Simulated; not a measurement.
# 1T-BiSCl monolayer: gap against applied field, fitted and tested on a withheld row

System: 1T-BiSCl monolayer, 1 Cl, 1 Bi and 1 S in the cell. Cell as run: a = 3.951, b = 3.951, c = 21.218 Å, angles 90.0, 90.0, 120.0°, 3 atoms. From the study “1T-BiSCl monolayer in a perpendicular field”.

Method: plane-wave DFT, PBEsol-D3(BJ), built-in PAW; response to a field along the normal, atoms held. The program's warnings: xc potential rough in thin density. Semilocal functionals give gaps that are too small, and excitons are not included. The field series itself is without spin-orbit coupling.

The smaller of the gaps on the path and on the k-mesh, counted as 0 under 0.03 eV.

Results; the value marked ? is withheld:

```csv
applied field (V/Å),gap (eV)
-0.05,1.8242
0,1.8203
0.05,1.8163
0.1,1.8123
0.2,?
0.3,1.7959
```

Fit the rows given and predict the gap at applied field = 0.2 V/Å.

**Law.** A field shifts band edges to first order where they sit on different layers and to second order through mixing, so the gap is fitted as a parabola in the field. In symbols, E_g = c0 + c1 F + c2 F², with gap in eV.

**Fit.** Least squares on 5 rows gives c0 = 1.82028, c1 = -0.079005 and c2 = -0.0075339.

```
applied field (V/Å)  computed      fit  computed − fit
              -0.05    1.8242  1.82421        -0.00001
                  0    1.8203  1.82028         0.00002
               0.05    1.8163  1.81631        -0.00001
                0.1    1.8123  1.81230         0.00000
                0.3    1.7959  1.79590         0.00000
```

The linear term is -0.079 eV per V/Å and the quadratic one -0.00753 eV per (V/Å)².

**Prediction.** At applied field = 0.2 V/Å the law predicts 1.80418 eV. The computed value is 1.8042 eV, within one unit of its last digit of the prediction. The row lies between fitted rows, so this is an interpolation. The miss is of the size of the rounding of the printed values.

Measured cost of this study's runs, whether or not they are used above (PBEsol-D3(BJ), BiSCl, 3 atoms, k-mesh 12×12×1, cutoff 420 eV), all on 2 threads of Arm Neoverse V2, shared host:

| run | runs | wall time |
| --- | --- | --- |
| SCF, bands and DOS | 2 | 17 s each |
| SCF and bands | 4 | 9.5 to 9.7 s each |

[Logs are printed without paths, hosts, clocks, repeated set-up lines and the standing remarks that a program may print on its own settings, such as how far it seeks lower states.]

[Hosts, paths, dates, database ids (printed as entryN), source tags and the programs' standing remarks are cut or masked in the printed files.]

[Maps of the electrostatic potential energy from the program leave out the sawtooth potential of an applied field or a dipole correction, so their vacuum need not be flat; planar profiles and work functions include it.]
